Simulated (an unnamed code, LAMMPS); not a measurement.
# Molecular dynamics of liquid (K,Li)2CO3 at 900 K (96 atoms), part 2 of 3

How do the atoms of liquid (K,Li)2CO3 at 900 K (96 atoms) move, and what local order do they keep?

unnamed code; Kohn-Sham DFT, PBE, PAW (set soft_2), plane waves.

The cell: 16 C, 48 O, 12 K and 20 Li. The network of bonds at the start is that of the classical potential that made the cell. Only the Γ point is sampled, in a cell whose shortest periodic width is 11 Å.

So far. Step 3 (Single point at the start): The r.m.s. force component of 2.3 eV/Å and the pressure of 7.7 GPa set the starting point.

**4. Dynamics started at 900 K**

Without a thermostat the total energy must stay constant, which tests forces and time step. The time step is 1.0 fs.

input.yaml reads:

```yaml
crystal:
  lattice:
    - [11.03082, 0.0, 0.0]
    - [0.0, 11.03082, 0.0]
    - [0.0, 0.0, 11.03082]
  atoms:
    [... the 96 atom lines of step 3 ...]
kpoints:
  mp_grid: { grid: [1, 1, 1] }
hamiltonian:
  xc: pbe
scf:
  occupations: { method: fermi_dirac, width: 0.078 }
output:
  forces: true
  stress: true
md:
  timestep: 1.0
  n_steps: 304
  ensemble: nve
  temperature: 900
  initial_velocities: maxwell_boltzmann
  seed: 2722
```

The run is started by

```
dft run input.yaml --threads 4 --pin off --max-ram 8192MiB --backend cpu --events-out ev --progress --plain --runs-dir out
```

Numbers of over 12 decimals in the logs are rounded to 6 here.

What it wrote:

```text
Warning: md: disabling space-group detection — thermal motion breaks the input geometry's symmetry, so no spatial operation reduces the k-mesh or symmetrises the density; time reversal is kept, so that k and −k are solved as one point where they differ and the mesh holds both, and exact exchange and, on two spinor components, a DFT+U term hold to it where the run has them: [...]
Warning: output.stress: scf.convergence.dr2_threshold = 9.6e-8 eV (the default of an md: trajectory) is looser than the 9.6e-9 eV advised for a printed stress (1e-10 eV for each atom of the cell: 96). What an SCF threshold leaves in a stress goes as its square root, and in the free energy as the threshold itself, and one threshold admits the most on a small cell: [...]
[...]
Crystal: 96 atoms, lattice volume = 1342.219 Å³
Basis set: ecut = 420 eV, 26145 PW (Γ), exchange–correlation on 150×150×150 points (8 copies of the dense FFT grid, shifted against one another)
Bands: 356, of which v1, the nominal top of the filled ones, is band 260 counted from 1 (259 counted from 0)
Symmetry: 1 space group operations
k-points: 1
[...]
SCF iter   1: F=—  HF=-53836.178941 eV  |F-HF|=—  |Δ(HF+E_count)|=         —  Δρ=2.73e-3  dr2=1.35e-1  ethr=1.77e-3  ⟨swp⟩=6.0  Hψ=1538  notcnv=0  defer=47
[...]
SCF iter   9: F=-53836.169817 eV  HF=-53836.169817 eV  |F-HF|=4.59e-8  |Δ(HF+E_count)|=   3.18e-7  Δρ=2.19e-6  dr2=7.18e-8  ethr=1.85e-11  ⟨swp⟩=3.0  Hψ=1246  notcnv=0
SCF 1 converged in 9 iterations: F = -53836.169817 eV  dr2 = 7.18e-8
[...]
md step     0: t =     0.00 fs  T =   900.0 K  F+E_penalty+E_count = -53836.16981699 eV  E_kin = 11.051730 eV  conserved = -53825.11808708 eV  P_inst = 8.5598 GPa  (9 SCF iters)
[... from here on, the SCF cycles and remarks between the steps are left out ...]
md step     1: t =     1.00 fs  T =   907.9 K  F+E_penalty+E_count = -53836.27079189 eV  E_kin = 11.149177 eV  conserved = -53825.12161504 eV  P_inst = 8.3636 GPa  (9 SCF iters)
md step     2: t =     2.00 fs  T =   952.7 K  F+E_penalty+E_count = -53836.82709065 eV  E_kin = 11.699422 eV  conserved = -53825.12766854 eV  P_inst = 7.7934 GPa  (9 SCF iters)
md step     3: t =     3.00 fs  T =  1025.8 K  F+E_penalty+E_count = -53837.73313605 eV  E_kin = 12.597103 eV  conserved = -53825.13603342 eV  P_inst = 6.8924 GPa  (9 SCF iters)
md step     4: t =     4.00 fs  T =  1115.2 K  F+E_penalty+E_count = -53838.84104038 eV  E_kin = 13.694335 eV  conserved = -53825.14670560 eV  P_inst = 5.7255 GPa  (9 SCF iters)
md step     5: t =     5.00 fs  T =  1205.9 K  F+E_penalty+E_count = -53839.96582779 eV  E_kin = 14.808255 eV  conserved = -53825.15757303 eV  P_inst = 4.3740 GPa  (6 SCF iters)
md step     6: t =     6.00 fs  T =  1282.9 K  F+E_penalty+E_count = -53840.91849334 eV  E_kin = 15.753039 eV  conserved = -53825.16545399 eV  P_inst = 2.9266 GPa  (5 SCF iters)
md step     7: t =     7.00 fs  T =  1334.4 K  F+E_penalty+E_count = -53841.55391290 eV  E_kin = 16.385432 eV  conserved = -53825.16848129 eV  P_inst = 1.4676 GPa  (4 SCF iters)
md step     8: t =     8.00 fs  T =  1354.6 K  F+E_penalty+E_count = -53841.80087299 eV  E_kin = 16.634006 eV  conserved = -53825.16686743 eV  P_inst = 0.0676 GPa  (5 SCF iters)
md step     9: t =     9.00 fs  T =  1343.7 K  F+E_penalty+E_count = -53841.66170909 eV  E_kin = 16.499627 eV  conserved = -53825.16208183 eV  P_inst = -1.2210 GPa  (5 SCF iters)
md step    10: t =    10.00 fs  T =  1305.9 K  F+E_penalty+E_count = -53841.19206638 eV  E_kin = 16.036320 eV  conserved = -53825.15574614 eV  P_inst = -2.3622 GPa  (9 SCF iters)
md step    11: t =    11.00 fs  T =  1248.2 K  F+E_penalty+E_count = -53840.47672917 eV  E_kin = 15.327727 eV  conserved = -53825.14900167 eV  P_inst = -3.3341 GPa  (5 SCF iters)
md step    12: t =    12.00 fs  T =  1178.3 K  F+E_penalty+E_count = -53839.61142342 eV  E_kin = 14.468966 eV  conserved = -53825.14245761 eV  P_inst = -4.1248 GPa  (4 SCF iters)
md step    13: t =    13.00 fs  T =  1103.9 K  F+E_penalty+E_count = -53838.69232901 eV  E_kin = 13.555907 eV  conserved = -53825.13642248 eV  P_inst = -4.7292 GPa  (4 SCF iters)
md step    14: t =    14.00 fs  T =  1032.5 K  F+E_penalty+E_count = -53837.81020635 eV  E_kin = 12.679082 eV  conserved = -53825.13112398 eV  P_inst = -5.1469 GPa  (5 SCF iters)
md step    15: t =    15.00 fs  T =   970.7 K  F+E_penalty+E_count = -53837.04607915 eV  E_kin = 11.919305 eV  conserved = -53825.12677423 eV  P_inst = -5.3808 GPa  (5 SCF iters)
md step    16: t =    16.00 fs  T =   923.8 K  F+E_penalty+E_count = -53836.46753245 eV  E_kin = 11.343981 eV  conserved = -53825.12355185 eV  P_inst = -5.4352 GPa  (5 SCF iters)
md step    17: t =    17.00 fs  T =   896.1 K  F+E_penalty+E_count = -53836.12545663 eV  E_kin = 11.003798 eV  conserved = -53825.12165895 eV  P_inst = -5.3158 GPa  (4 SCF iters)
md step    18: t =    18.00 fs  T =   890.0 K  F+E_penalty+E_count = -53836.05046711 eV  E_kin = 10.929106 eV  conserved = -53825.12136070 eV  P_inst = -5.0280 GPa  (4 SCF iters)
md step    19: t =    19.00 fs  T =   906.0 K  F+E_penalty+E_count = -53836.24879756 eV  E_kin = 11.125932 eV  conserved = -53825.12286554 eV  P_inst = -4.5770 GPa  (4 SCF iters)
md step    20: t =    20.00 fs  T =   942.5 K  F+E_penalty+E_count = -53836.69926784 eV  E_kin = 11.573103 eV  conserved = -53825.12616482 eV  P_inst = -3.9674 GPa  (9 SCF iters)
md step    21: t =    21.00 fs  T =   995.4 K  F+E_penalty+E_count = -53837.35372367 eV  E_kin = 12.222766 eV  conserved = -53825.13095780 eV  P_inst = -3.2036 GPa  (6 SCF iters)
md step    22: t =    22.00 fs  T =  1059.1 K  F+E_penalty+E_count = -53838.14225299 eV  E_kin = 13.005584 eV  conserved = -53825.13666915 eV  P_inst = -2.2918 GPa  (5 SCF iters)
md step    23: t =    23.00 fs  T =  1127.1 K  F+E_penalty+E_count = -53838.98249654 eV  E_kin = 13.839842 eV  conserved = -53825.14265464 eV  P_inst = -1.2418 GPa  (4 SCF iters)
[...]
md step   297: t =   297.00 fs  T =  1161.3 K  F+E_penalty+E_count = -53839.39803582 eV  E_kin = 14.260460 eV  conserved = -53825.13757631 eV  P_inst = 4.9814 GPa  (5 SCF iters)
md step   298: t =   298.00 fs  T =  1169.1 K  F+E_penalty+E_count = -53839.49563483 eV  E_kin = 14.355673 eV  conserved = -53825.13996193 eV  P_inst = 4.5067 GPa  (5 SCF iters)
md step   299: t =   299.00 fs  T =  1185.4 K  F+E_penalty+E_count = -53839.69891049 eV  E_kin = 14.556506 eV  conserved = -53825.14240422 eV  P_inst = 3.9398 GPa  (5 SCF iters)
md step   300: t =   300.00 fs  T =  1206.4 K  F+E_penalty+E_count = -53839.95934161 eV  E_kin = 14.814089 eV  conserved = -53825.14525303 eV  P_inst = 3.3161 GPa  (9 SCF iters)
md step   301: t =   301.00 fs  T =  1227.2 K  F+E_penalty+E_count = -53840.21935889 eV  E_kin = 15.069940 eV  conserved = -53825.14941930 eV  P_inst = 2.6747 GPa  (5 SCF iters)
md step   302: t =   302.00 fs  T =  1241.7 K  F+E_penalty+E_count = -53840.40280058 eV  E_kin = 15.247789 eV  conserved = -53825.15501165 eV  P_inst = 2.0564 GPa  (5 SCF iters)
md step   303: t =   303.00 fs  T =  1242.5 K  F+E_penalty+E_count = -53840.41785360 eV  E_kin = 15.257766 eV  conserved = -53825.16008803 eV  P_inst = 1.5009 GPa  (5 SCF iters)
md step   304: t =   304.00 fs  T =  1223.9 K  F+E_penalty+E_count = -53840.18959166 eV  E_kin = 15.029138 eV  conserved = -53825.16045339 eV  P_inst = 1.0388 GPa  (9 SCF iters)
SCF converged after 9 iterations
Free energy (F): -53840.189592 eV
[...]
Internal energy: -53840.189592 eV  (E = F + TS)
E sigma→0 (E₀):  -53840.189592 eV
Entropy (-TS):   -0.000000 eV (-0.000 meV/atom)
Fermi energy:    4.258099 eV
[...]
--- Forces (eV/Å), atoms counted from 1 ---
  atom   1  C     -0.09337346    -2.04883767    -0.69286436
  atom   2  O     -0.04210809     0.85185027     0.45754098
  atom   3  O      0.37931053     1.59373510     1.76095155
  atom   4  O     -0.40110362     0.28997052    -0.78505722
  atom   5  C      0.05373791    -4.16337065     3.53332343
  atom   6  O      3.45438910     2.34331396    -3.26273284
  atom   7  O     -2.09938904    -0.57853692     0.41000675
  atom   8  O     -1.03473884     1.38537879     0.81231434
  atom   9  C      1.58491318     1.54017116    -1.30123460
  atom  10  O     -2.05794983     0.53491976     0.37984730
  atom  11  O     -0.27967605    -1.52845667    -0.12442147
  atom  12  O      0.37798878    -0.56325518     0.46445176
  atom  13  C      0.44575698    -2.34006930     0.95105144
  atom  14  O      0.61497825     1.27450913    -1.16883443
[...]
atom  95  Li    -0.46987126     1.08979631    -0.25837768
  atom  96  Li    -0.10277880    -1.01023997     0.40371168
  max |Σ_I F_I| component: 7.39e-5 eV/Å
--- Stress (GPa, compression-positive) ---
        0.570919       0.903170       0.756625
        0.903170      -0.387471      -0.618901
        0.756625      -0.618897      -0.692786
  P = ⅓ Tr σ = -0.1698 GPa (-1.698 kbar)
--- MD trajectory: 304 steps, t = 0.0 → 304.0 fs ---
  final state: T = 1223.9 K   F+E_penalty+E_count = -53840.18959166 eV   E_kin = 15.029138 eV
  conserved energy: peak-to-peak 6.567e-2 eV (6.841e-4 eV/atom) over 304.0 fs
```

Elapsed: 42 min, on 4 threads of Arm Neoverse V1, shared host; peak memory 1.8 GiB; 2.7 h of CPU time.

The program notes that the SCF threshold is loose for the stress and it switched symmetry off.

The trajectory, sampled:

```csv
time (fs),T (K),potential (meV/atom),conserved (meV/atom)
0.0,900,0.0,0.00
20.0,942,-5.5,-0.08
41.0,1322,-54.4,-0.41
61.0,1247,-44.9,-0.43
81.0,888,1.5,-0.01
101.0,1122,-28.6,-0.16
122.0,1199,-38.5,-0.23
142.0,1209,-39.8,-0.29
162.0,1133,-30.0,-0.19
182.0,905,-0.7,-0.06
203.0,1084,-23.8,-0.27
223.0,1175,-35.4,-0.31
243.0,1082,-23.5,-0.17
263.0,1237,-43.2,-0.18
284.0,1218,-40.9,-0.23
304.0,1224,-41.9,-0.44
```

Mean square displacement from the first frame to the last: C 0.68 Å², O 0.98 Å², K 0.59 Å², Li 0.90 Å².

The mean square displacement by time lag:

```csv
time lag (fs),C (Å²),K (Å²),Li (Å²),O (Å²)
1.0,2.6e-4,6.7e-5,3.3e-4,2.0e-4
13.0,0.0256,0.0113,0.0515,0.0260
19.0,0.0337,0.0240,0.101,0.0445
32.0,0.0467,0.0658,0.220,0.0861
45.0,0.0692,0.124,0.309,0.146
57.0,0.111,0.188,0.352,0.209
63.0,0.130,0.223,0.363,0.242
76.0,0.150,0.301,0.376,0.318
89.0,0.190,0.381,0.389,0.378
95.0,0.207,0.417,0.396,0.402
107.0,0.239,0.486,0.418,0.461
120.0,0.263,0.553,0.453,0.521
133.0,0.304,0.611,0.495,0.568
139.0,0.323,0.634,0.515,0.592
152.0,0.351,0.675,0.556,0.640
```

Over the second half of 304 fs the temperature averages 1168 K with swings of 99 K r.m.s. The conserved energy stays within 0.68 meV/atom, peak to peak. From first frame to last O has the largest mean square displacement, 0.98 Å² at the end; the farthest move is 2.23 Å. The mean temperature of 1168 K lies well off the 900 K of the input: without a thermostat, the energy that the start releases heats the cell. The run spans 0.30 ps, too short for its means to be equilibrium values.

**5. Local order late in the run**

The g(r) is a mean over the second half.

Density 1.94 g/cm³, 13.98 Å³ an atom.

Mean of 14 frames. Pair distribution functions g(r), in bins of 0.2 Å:

```csv
r (Å),total,O-O,O-Li,O-C,O-K,Li-Li,Li-C
1.10,0.10,0.00,0.00,0.61,0.00,0.00,0.00
1.30,2.90,0.00,0.00,17.35,0.00,0.00,0.00
1.50,0.25,0.00,0.03,1.49,0.00,0.00,0.00
1.70,0.28,0.00,1.35,0.00,0.00,0.00,0.00
1.90,0.80,0.00,3.83,0.00,0.00,0.00,0.06
2.10,1.01,1.12,3.29,0.00,0.00,0.08,0.57
2.30,1.32,2.94,1.71,0.00,0.28,0.29,2.65
2.50,0.69,0.35,0.76,0.00,1.76,0.88,2.62
2.70,0.76,0.22,0.58,0.07,2.23,1.25,3.09
2.90,0.96,0.75,0.61,0.20,2.10,1.83,2.59
3.10,0.97,1.10,0.63,0.32,1.24,1.64,2.29
3.30,1.00,1.16,0.80,0.59,1.00,1.35,1.04
3.50,1.08,1.15,1.02,0.90,0.92,1.55,0.59
3.70,1.12,1.01,1.32,1.33,0.75,1.02,0.28
3.90,1.08,1.01,1.20,1.45,0.77,0.90,0.15
4.10,1.02,0.95,1.01,1.60,0.83,0.92,0.26
4.30,0.98,0.84,0.82,1.39,1.16,0.65,0.46
4.50,0.97,0.86,0.83,1.18,1.23,0.69,0.58
4.70,0.97,1.06,0.85,0.93,1.08,0.81,0.68
4.90,0.99,1.08,0.82,0.97,0.96,0.87,1.09
5.10,0.96,1.16,0.90,0.92,0.89,0.98,0.96
5.30,1.00,1.19,0.90,0.93,0.90,1.12,1.08
```

(Part 2 of 3 ends here.)

[Logs are printed without paths, hosts, clocks, repeated set-up lines and the standing remarks that a program may print on its own settings, such as how far it seeks lower states.]

[Hosts, paths, dates, database ids (printed as entryN), source tags and the programs' standing remarks are cut or masked in the printed files.]
